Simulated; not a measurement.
# 1T-MnSe2 monolayer in a perpendicular field, part 2 of 2

Wanted: the out-of-plane response of the 1T-MnSe2 monolayer. A positive field points along +c.

Plane-wave DFT, PBE-D3(BJ), built-in PAW.

So far. Step 9 (Relaxing in the field, field 0.1 V/Å): The dipole is 0.0293 e·Å. Step 10 (Field on, atoms free, field -0.1 V/Å): The dipole is -0.0293 e·Å.

### Step 11. Response, atoms relaxed (continued)

Table of dipole of the cell by applied field:

| applied field (V/Å) | dipole of the cell (e·Å) |
| --- | --- |
| -0.1000 | -0.0293 |
| 0.1000 | 0.0293 |

The total moment stays at 2.68 μB for applied field from -0.1 to 0.1 V/Å.

Local field over the applied field, running mean. From the potentials at -0.1 and 0.1 V/Å; running mean over 2.5 Å. The local field over applied field by z:

| z (Å) | local field over applied field |
| --- | --- |
| 4.07 | 0.999 |
| 4.36 | 0.999 |
| 4.79 | 0.997 |
| 5.08 | 0.994 |
| 5.52 | 0.984 |
| 5.81 | 0.972 |
| 6.10 | 0.951 |
| 6.54 | 0.891 |
| 6.83 | 0.824 |
| 7.12 | 0.743 |
| 7.55 | 0.603 |
| 7.84 | 0.503 |
| 8.28 | 0.358 |
| 8.57 | 0.274 |
| 8.86 | 0.183 |
| 9.30 | 0.0781 |
| 9.59 | 0.0303 |
| 9.88 | -0.00118 |
| 10.31 | -0.00281 |
| 10.60 | -0.00281 |
| 11.04 | -0.00118 |
| 11.33 | 0.0303 |
| 11.62 | 0.0781 |
| 12.06 | 0.183 |
| 12.35 | 0.274 |
| 12.64 | 0.358 |
| 13.07 | 0.503 |
| 13.37 | 0.603 |
| 13.80 | 0.743 |
| 14.09 | 0.824 |
| 14.38 | 0.891 |
| 14.82 | 0.951 |
| 15.11 | 0.972 |
| 15.40 | 0.984 |
| 15.83 | 0.994 |
| 16.13 | 0.997 |
| 16.56 | 0.999 |
| 16.85 | 0.999 |

The induced electron density oscillates, so the rows of the table below give means over windows of 0.87 Å about each position, cut where the curve ends. Its maxima inside the range that stand out by 2 % of the span (Å: e/Å³ per V/Å): 8.72: 0.00739, 9.59: -0.00291, 10.75: 0.0114, 11.62: 0.00598. Its minima: 9.30: -0.00598, 10.17: -0.0114, 11.33: 0.00291, 12.20: -0.00739.

Electrons, planar mean, per unit field. Induced electron density against z; means over each step:

| z (Å) | induced electron density (e/Å³ per V/Å) |
| --- | --- |
| 4.50 | 8.8e-6 |
| 5.37 | 6.0e-5 |
| 6.24 | 3.5e-4 |
| 7.11 | 0.00166 |
| 7.98 | 0.00378 |
| 8.85 | 0.00231 |
| 9.72 | -0.00593 |
| 10.59 | 0.00291 |
| 11.46 | 0.00427 |
| 12.33 | -0.00476 |
| 13.20 | -0.00334 |
| 14.07 | -0.00108 |
| 14.94 | -2.1e-4 |
| 15.81 | -3.4e-5 |
| 16.68 | -6.1e-6 |

The induced dipole is that of a conductor 5.26 Å thick.

### Step 12. A changed input: efield.amplitude = -0.05

This step: plane-wave DFT, PBE-D3(BJ), built-in PAW.

A run with a changed input: it repeats the earlier run at 0.1 V/Å with efield.amplitude from 0.1 to -0.05.

input.yaml reads:

```yaml
crystal:
  lattice:
    - [3.4096000102, 0.0, 0.0]
    - [-1.7048000051, 2.9528002256, 0.0]
    - [0.0, 0.0, 20.9193174583]
  atoms:
    - { symbol: Se, position: [0.6666666667, 0.3333333333, 0.4302243617], spin: -0.06 }
    - { symbol: Mn, position: [0.0, 0.0, 0.5], spin: 2.68 }
    - { symbol: Se, position: [0.3333333333, 0.6666666667, 0.5697756383], spin: -0.06 }
magnetization:
  spin_polarized: true
kpoints:
  mp_grid: { grid: [18, 18, 1] }
  band_path:
    path: [[0, 0, 0], [0.5, 0, 0], [0.33333333, 0.33333333, 0], [0, 0, 0]]
    npoints: 16
hamiltonian:
  xc: pbe
  dispersion: d3bj
scf:
  occupations: { method: fermi_dirac, width: 0.05 }
  convergence: { dr2_threshold: 1.0e-10 }
efield:
  axis: 3
  dipole_correction: true
  ramp_position: 0.97
  ramp_width: 0.06
  amplitude: -0.05
output:
  write_potential: true
  write_density: true
  volumetric_format: npy
```

Command:

```sh
> dft run input.yaml --threads 4 --pin off --max-ram 6144MiB --backend cpu --events-out ev --progress --plain --runs-dir out
```

The job ended after 11 s (4 threads of Intel Xeon 6975P-C (Granite Rapids), shared host; peak memory 0.96 GiB).

This step gave:

| Quantity | Value |
| --- | --- |
| energy at zero smearing | -14839.1453 eV |
| total moment | 2.708 μB |
| site moments | -0.05874, 2.688, -0.05800 μB |
| dipole along the normal | -0.01462 e·Å |

Deep bands are left out, so band numbers here count from the lowest band kept and differ from the log's. Electronic bands along the path, in eV, zero at the Fermi level; # counts the bands kept:

| point | up #8 | up #9 | up #10 | up #11 | down #5 | down #6 | down #7 | down #8 |
| --- | --- | --- | --- | --- | --- | --- | --- | --- |
| Γ | 0.52 | 0.52 | 2.19 | 2.19 | 0.08 | 0.08 | 0.46 | 0.46 |
| halfway | -1.15 | -0.25 | 0.57 | 1.80 | -1.31 | -1.13 | 0.05 | 1.13 |
| M | -1.79 | -1.51 | 1.38 | 1.70 | -2.32 | -1.50 | -0.24 | 0.90 |
| halfway | -1.73 | -1.46 | 0.80 | 1.26 | -2.55 | -2.40 | 0.44 | 0.98 |
| K | -1.53 | -1.52 | 0.78 | 0.78 | -2.57 | -2.56 | 0.80 | 1.08 |
| halfway | -1.21 | -0.68 | 0.77 | 1.19 | -2.11 | -1.31 | 0.44 | 0.98 |
| Γ | 0.52 | 0.52 | 2.19 | 2.19 | 0.08 | 0.08 | 0.46 | 0.46 |

| quantity | this run | earlier run | difference |
| --- | --- | --- | --- |
| dipole along the normal (e·Å) | -0.01462 | 0.02925 | -0.044 |
| total moment (μB) | 2.708 | 2.708 | -6.3e-6 |

The applied field differs, and the slope found earlier predicts a dipole of -0.0146 e·Å; this run gives -0.0146 e·Å, in line with it.

### Step 13. The same run with other settings

This step: plane-wave DFT, PBE-D3(BJ), built-in PAW, but for the change named below.

An input spoilt on purpose, to show how the run answers: it repeats the earlier run at 0.1 V/Å with hamiltonian.hubbard to sites: [species: Se, l: f, u_eff: 4.0], and scf.max_iter set to 50.

Changes to input.yaml since step 12:

```diff
@@ -19,2 +19,3 @@
   dispersion: d3bj
+  hubbard: { sites: [{ species: Se, l: f, u_eff: 4.0 }] }
 scf:
@@ -22,2 +23,3 @@
   convergence: { dr2_threshold: 1.0e-10 }
+  max_iter: 50
 efield:
@@ -27,3 +29,3 @@
   ramp_width: 0.06
-  amplitude: -0.05
+  amplitude: 0.1
 output:
```

The job ended after 0.07 s (4 threads; peak memory 0.12 GiB).

The program refused the input before any cycle.

The program's message: “Error: inconsistent input (hamiltonian.hubbard.sites[].l, hamiltonian.hubbard.sites[].shell): the file of Se doesn't list 4f, and it can't be added: PBE doesn't bind the shell 4f of the free atom, who …”

The fault put into the input: a U on a shell that isn't there.

### Step 14. Summary of results

| Item | Value |
| --- | --- |
| gap without field | none |
| work function, upper face | 5.04 eV |
| equivalent conductor thickness, atoms held | 5.26 Å |
| equivalent conductor thickness, atoms relaxed | 5.26 Å |

The induced dipole equals that of a perfect conductor 5.26 Å thick, while the outer atoms lie 2.92 Å apart. There is no gap over 0.03 eV, with or without the field. For an open d or f shell that can be the fault of a semilocal functional without a Hubbard term. The magnetic order is the one reached from the typed start; other orders were not compared. Spin-orbit coupling is left out.

[Logs are printed without paths, hosts, clocks, repeated set-up lines and the standing remarks that a program may print on its own settings, such as how far it seeks lower states.]

[Hosts, paths, dates, database ids (printed as entryN), source tags and the programs' standing remarks are cut or masked in the printed files.]

[Maps of the electrostatic potential energy from the program leave out the sawtooth potential of an applied field or a dipole correction, so their vacuum need not be flat; planar profiles and work functions include it.]
